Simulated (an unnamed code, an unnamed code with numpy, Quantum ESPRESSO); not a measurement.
# Quantum ESPRESSO and the unnamed code on the carriers of CdSiN2 (invented, alpha-NaFeO2 type), part 4 of 5

Wanted: the same band-edge quantities of CdSiN2 (invented, alpha-NaFeO2 type) from two programs at one cell.

Quantum ESPRESSO 7.5 and the unnamed code; DFT PBE, scalar-relativistic, plane waves, GBRV ultrasoft pseudopotentials (the session's first sound run).

So far, bulk modulus (GPa): step 6 (deformation potentials, Quantum ESPRESSO) 197.

### Step 7. Bands over the whole zone, the unnamed code

This step: DFT PBE, scalar-relativistic, plane waves, PAW; PAW set soft_1 (unnamed code).

input.yaml reads:

```yaml
crystal:
  lattice:
    - [1.461696236, 0.8439107157, 5.5521667459]
    - [-1.461696236, 0.8439107157, 5.5521667459]
    - [0.0, -1.6878214303, 5.5521667461]
  atoms:
    - { symbol: Cd, position: [0.0, 0.0, 0.0] }
    - { symbol: Si, position: [0.5, 0.5, 0.5] }
    - { symbol: "N", position: [0.2254537032, 0.2254537032, 0.2254537032] }
    - { symbol: "N", position: [0.7745462968, 0.7745462968, 0.7745462968] }
kpoints:
  mp_grid: { grid: [9, 9, 9] }
  band_path:
    path:
      - [[0.0, 0.0, 0.0], [0.5, 0.5, 0.5], [0.81793135, 0.18206865, 0.5]]
      - [[0.5, -0.18206865, 0.18206865], [0.5, 0.0, 0.0], [0.0, 0.0, 0.0], [0.34103433, -0.34103433, 0.0]]
      - [[0.65896567, 0.0, 0.34103433], [0.5, 0.0, 0.5], [0.0, 0.0, 0.0]]
    npoints: 8
hamiltonian:
  xc: pbe
  pseudopotentials: { kind: paw, paw: { folder: soft_1 } }
scf:
  occupations: { method: gaussian, width: 0.01 }
  n_extra_bands: 10
output:
  eigenvalues: true
  boltztrap: { nscf_kmesh: [12, 12, 12] }
checkpoint:
  read: start.run
  write: ck
  compress: false
  write_wavefunctions: false
  write_every: 100000
```

On the command line:

```console
> dft run input.yaml --threads 4 --pin off --max-ram 9216MiB --backend cpu --events-out ev --progress --plain --runs-dir out
```

Numbers of over 12 decimals in the logs are rounded to 6 here.

The program printed:

```text
Warning: checkpoint.read: basis.xc_grid differs: saved 2, current 1 (points along each axis for each point of the dense box; where the key is left out runs that use forces, runs that use the stress, dielectric runs by a finite field, finite-displacement phonons, runs of phonons.displacement_patterns under a GGA or a meta-GGA, phonons by method: dfpt, dielectric runs by the response, runs on support functions, runs on [...]
[...]
--- Band table (eV; the first three rows and the last of 85) ---
  k-point 0: bands = [... 13 lower, 13.0124, 13.0124, 13.5614, 13.5614, 15.2070, 19.7080, 20.9374, 23.4808, ... 6 higher]
  k-point 1: bands = [... 13 lower, 12.4999, 12.5695, 13.6052, 13.6927, 15.8386, 20.3580, 20.9047, 23.8876, ... 6 higher]
  k-point 2: bands = [... 13 lower, 11.0256, 11.8965, 13.6114, 13.6995, 16.4442, 20.2807, 21.6403, 24.1871, ... 6 higher]
  k-point 84: bands = [... 13 lower, 12.0175, 12.4042, 13.0916, 13.8560, 17.6510, 19.9229, 21.0325, 22.8441, ... 6 higher]
[key lines of the parts left out:]
SCF converged after 6 iterations
Free energy (F): -9658.625037 eV
Fermi energy:    14.720202 eV
```

Wall time 2.7 s (4 threads of Arm Neoverse V2, shared host); peak memory 0.36 GiB; 9.7 s of CPU time.

This step gave:

```yaml
free_energy: -9658.6250 eV
energy_per_atom: -2414.6563 eV
volume_per_atom: 10.27 Å³/atom
gap_on_the_ground_state_mesh: 0.9738 eV
direct_gap_on_the_ground_state_mesh: 1.646 eV
```

Electronic bands along the path, in eV, zero at the Fermi level of the run; v1 is the highest filled band, c1 the lowest empty one:

```
     point     v4     v3     v2     v1    c1    c2    c3
         Γ  -1.71  -1.71  -1.16  -1.16  0.49  4.99  6.22
   halfway  -1.81  -1.81  -1.06  -1.06  1.86  4.91  5.83
         T  -1.90  -1.90  -0.99  -0.99  3.15  4.32  5.67
   halfway  -4.07  -2.79  -2.33  -1.85  2.16  6.06  7.88
        H2  -5.54  -4.33  -1.75  -1.74  3.66  4.34  5.44
jump to H0  -5.54  -4.33  -1.75  -1.74  3.66  4.34  5.44
   halfway  -5.40  -3.70  -2.35  -2.05  3.79  4.38  5.92
         L  -3.68  -3.54  -2.84  -1.61  3.01  3.83  4.49
   halfway  -4.04  -2.98  -1.17  -1.06  1.84  5.39  7.07
         Γ  -1.71  -1.71  -1.16  -1.16  0.49  4.99  6.22
   halfway  -5.58  -3.01  -2.22  -0.50  2.12  6.18  7.36
        S0  -5.57  -4.38  -1.77  -1.75  3.69  4.84  5.05
jump to S2  -5.57  -4.38  -1.77  -1.75  3.69  4.84  5.05
   halfway  -5.05  -3.09  -2.33  -0.90  2.40  3.14  6.73
         F  -4.06  -3.49  -1.11  -1.04  1.71  2.21  5.74
   halfway  -3.79  -3.10  -1.20  -1.02  1.58  5.26  7.71
         Γ  -1.71  -1.71  -1.16  -1.16  0.49  4.99  6.22
```

The electronic bands as a text plot (rows in eV, shown from -7.2 to 4.5 only; labels by their first letter):

```
    4.2 |   ++         ++ ++ ++                    +
    3.8 |              + +++++                  ++       +
    3.3 |    ++             +                  +  + +
    2.8 |   +  +      +      ++              ++    + +  +
    2.3 |  +    +++            +++          +       ++++
    1.8 |          +++            +       ++          ++   ++
    1.3 | +                        ++    +              +++  ++
    0.8 |+                           +  +                      +
    0.3 |                             ++                        +
   -0.1 |
   -0.6 |                                 ******
   -1.1 |*********              **********      *  **************
   -1.6 |***   *      ***   ****     **** **     **            **
   -2.1 |*  *** *** ***  ***  *     **  **  *     ****        **
   -2.6 |      *  ****    **       ***  * **    *            * *
   -3.1 | *    ***  **     ***  ****     *  ***     **     ***
   -3.6 |                 *  ***    *    *   ***   *  *** *** *
   -4.0 |  *    *******  *  * *   *               *   ****
   -4.5 |              **       ** *      **    **   *    *
   -5.0 |   *   **    *    *   *          **        *        *
   -5.5 |    ***  *    *********            *  *****
   -6.0 |              ***      ***         *** ***        **
   -6.5 |          ****                      ***   **    **
   -7.0 |                                            ****
         Γ   T        H|H    L        Γ          S|S   F        Γ
```

On this path the gap is indirect, 0.95 eV, with the valence top between Γ and S0 and the conduction bottom at Γ. The least direct gap is 1.65 eV.

### Step 8. Effective masses, the unnamed code

input.yaml, the sections that differ from step 7:

```yaml
kpoints:
  mp_grid: { grid: [9, 9, 9] }
output:
  eigenvalues: true
  eigenstates:
    kpoints:
      - [0.0, 0.0, 0.0]
      - [0.001861089, -0.001861089, 0.0]
      - [0.0010745, 0.0010745, -0.002149001]
      - [0.007069238, 0.007069238, 0.007069238]
      - [0.002075776, -0.000556202, -0.001519573]
      - [0.000556202, -0.002075776, 0.001519573]
      - [0.006314695, 0.003682717, 0.004998706]
      - [-0.003682717, -0.006314695, -0.004998706]
      [... 204 more points cut here ...]
# crystal, hamiltonian, scf, checkpoint: as in step 7
```

The program printed:

```text
[...]
Crystal: 4 atoms, lattice volume = 41.093 Å³
Basis set: ecut = 420 eV, 793 PW (Γ), FFT grids on a1−a2, a2, −a2+a3
Bands: 27, of which v1, the nominal top of the filled ones, is band 17 counted from 1 (16 counted from 0)
Symmetry: 12 space group operations
[...]
k-points: 85 of 729
[...]
--- Band table (eV; the first three rows and the last of 85) ---
  k-point 0: bands = [... 13 lower, 13.0124, 13.0124, 13.5614, 13.5614, 15.2070, 19.7080, 20.9374, 23.4808, ... 6 higher]
  k-point 1: bands = [... 13 lower, 12.4999, 12.5695, 13.6052, 13.6927, 15.8386, 20.3580, 20.9047, 23.8876, ... 6 higher]
  k-point 2: bands = [... 13 lower, 11.0256, 11.8965, 13.6114, 13.6995, 16.4442, 20.2807, 21.6403, 24.1871, ... 6 higher]
  k-point 84: bands = [... 13 lower, 12.0175, 12.4042, 13.0916, 13.8560, 17.6510, 19.9229, 21.0325, 22.8441, ... 6 higher]
[key lines of the parts left out:]
SCF converged after 6 iterations
Free energy (F): -9658.625037 eV
Fermi energy:    14.720202 eV
```

Elapsed: 2.7 s, on 4 threads; peak memory 0.36 GiB.

This step gave:

```yaml
gap: 0.9367 eV
least_direct_gap_at_the_extrema: 1.646 eV
```

Principal masses from central differences at 0.008 and 0.03 1/Å; none where several bands meet, where no mass tensor could be fitted or where the gap at the point is too small for a parabola. Band extrema:

| band | point | k1 | k2 | k3 | valleys in the zone | degeneracy | E - E_VBM (eV) | direct gap there (eV) | m1 (m_e) | m2 (m_e) | m3 (m_e) | DOS mass of one valley (m_e) | conductivity mass (m_e) | non-parabolicity (1/eV) |
| --- | --- | --- | --- | --- | --- | --- | --- | --- | --- | --- | --- | --- | --- | --- |
| conduction | Γ | 0 | 0 | 0 | 1 | 1 | 0.9367 | 1.646 | 0.124 | 0.261 | 0.261 | 0.204 | 0.191 | - |
| conduction | (-0.01,0.38,0.38) | -0.0117 | 0.3804 | 0.3804 | 6 | 1 | 1.716 | 2.319 | 0.331 | 0.379 | 0.681 | 0.441 | 0.421 | - |
| valence | Γ-S_0 0.59 | -0.0015 | 0.1986 | -0.2005 | 6 | 1 | 0 | 2.866 | 0.327 | 1.01 | 1.48 | 0.788 | 0.635 | - |
| valence | (-0.55,-0.55,-0.39) | 0.4459 | 0.4459 | -0.3916 | 6 | 1 | -0.3894 | 3.546 | 0.337 | 1.78 | 4.54 | 1.4 | 0.801 | - |

Cartesian directions of the cell. Directional masses, by row:

```
      band                point  branch from the edge  offset from the edge (eV)  m along 100 (m_e)  m along 010 (m_e)  m along 001 (m_e)  m along 110 (m_e)  m along 101 (m_e)  m along 011 (m_e)  m along 111 (m_e)
conduction                    Γ                     1                          0              0.261              0.261              0.124              0.261              0.168              0.168              0.191
conduction    (-0.01,0.38,0.38)                     1                          0              0.491              0.408              0.373              0.526              0.344               0.35              0.367
   valence           Γ-S_0 0.59                     1                          0              0.865              0.955              0.397              0.834               1.03              0.773               1.36
   valence  (-0.55,-0.55,-0.39)                     1                          0              0.337               2.33               2.82               0.59              0.603               1.79              0.735
```

The refined gap is 0.937 eV, 37 meV under the value on the ground-state mesh, which misses an extremum.

### Step 9. Transport from the interpolated bands, the unnamed code

This step: DFT PBE, scalar-relativistic, plane waves, PAW; PAW set soft_1 (unnamed code with numpy post-processing).

This step gave:

```yaml
hole_density_of_states_mass_at_300_k: 2.62 m_e, all valleys
electron_density_of_states_mass_at_300_k: 0.211 m_e, all valleys; rough where light
gap_used: 0.9367 eV
```

Mean of the diagonal. Seebeck coefficient against n-type doping:

```
n-type doping (cm^-3)  300 K (μV/K)  600 K (μV/K)  900 K (μV/K)
               1.0e17             -          -582          -269
               1.0e18             -          -388          -417
               3.0e18             -          -295          -350
               1.0e19             -          -200          -254
               3.0e19             -          -126          -172
               1.0e20         -34.7         -68.6          -102
               3.0e20         -18.7         -40.4         -70.6
               1.0e21         -39.9         -69.3         -94.9
```

Mean of the diagonal. The Seebeck coefficient by p-type doping:

| p-type doping (cm^-3) | 300 K (μV/K) | 600 K (μV/K) | 900 K (μV/K) |
| --- | --- | --- | --- |
| 1.0e17 | 820 | 898 | -54.8 |
| 1.0e18 | 622 | 718 | 606 |
| 3.0e18 | 527 | 623 | 661 |
| 1.0e19 | 424 | 520 | 578 |
| 3.0e19 | 331 | 426 | 486 |
| 1.0e20 | 233 | 324 | 384 |
| 3.0e20 | 151 | 234 | 292 |
| 1.0e21 | 81.9 | 147 | 199 |

The hot, lightly doped rows show conduction by both carriers. Its onset is set by the gap, which a semilocal level does not get right.

Settings: bands on 12×12×12 points, 1083 star functions (5 a point), sums on 88×88×88; no shift of the gap.

The thermal density-of-states mass of electrons, 0.21 mₑ, agrees with 0.20 mₑ from the curvature and the valley count.

### Step 10. Deformation potentials, the unnamed code

This step gave:

```
modulus for uniform scaling (Voigt)     : 193.4 GPa
conduction volume potential             : -8.425 eV, from the deepest semicore band
valence volume potential                : -0.443 eV, from the deepest semicore band
longitudinal constants                  : 406.3, 406.3, 366 GPa, along x, y and z of the run's Cartesian frame, ions relaxed
effective acoustic potentials           : 9.6, 2.48 eV, electrons and holes, as the scattering model takes them: the volume part, with a shear part where a uniaxial potential or b and d were obtained; below cubic symmetry the r.m.s. over the strain directions that were run, each counted once
bulk modulus                            : 191.9 GPa
volume deformation potential of the gap : -7.982 eV, dE_gap/dlnV
pressure coefficient of the gap         : 44.3 meV/GPa
```

Central differences at +-0.005; hydro per unit volume strain; mean over a degenerate set; potential at the nuclei: smooth potential under a Gaussian of 0.2 Å, mean over atoms; neither reference gives absolute potentials. Deformation, by row:

```csv
strain,band,point,kx (Å⁻¹),ky (Å⁻¹),kz (Å⁻¹),"dE/d(strain), from the electrostatic potential at the nuclei (eV)",the same from the deepest semicore band (eV),lowest branch less the mean (eV),highest branch less the mean (eV)
hydro,conduction,Γ,0,0,0,-,-8.425,-,-
hydro,valence,Γ-S_0 0.59,0.43,-0.742,0.001,-,-0.443,-,-
xx,conduction,Γ,0,0,0,-,-6.719,-,-
xx,valence,Γ-S_0 0.59,0.43,-0.742,0.001,-,-3.092,-,-
xx,valence,Γ-S_0 0.59,-0.428,0.743,0.001,-,-3.115,-,-
xx,valence,Γ-S_0 0.59,-0.858,-0.001,0.001,-,0.463,-,-
zz,conduction,Γ,0,0,0,-,-11.8,-,-
zz,valence,Γ-S_0 0.59,0.43,-0.742,0.001,-,2.409,-,-
```

One per cent more volume, by uniform scaling, moves the gap of 0.94 eV by -80 meV.

(Continued in part 5 of 5.)

[Launcher and loader lines and one remark on files are left out of these logs.]

[Logs are printed without paths, hosts, clocks, repeated set-up lines and the standing remarks that a program may print on its own settings, such as how far it seeks lower states.]

[Hosts, paths, dates, database ids (printed as entryN), source tags and the programs' standing remarks are cut or masked in the printed files.]
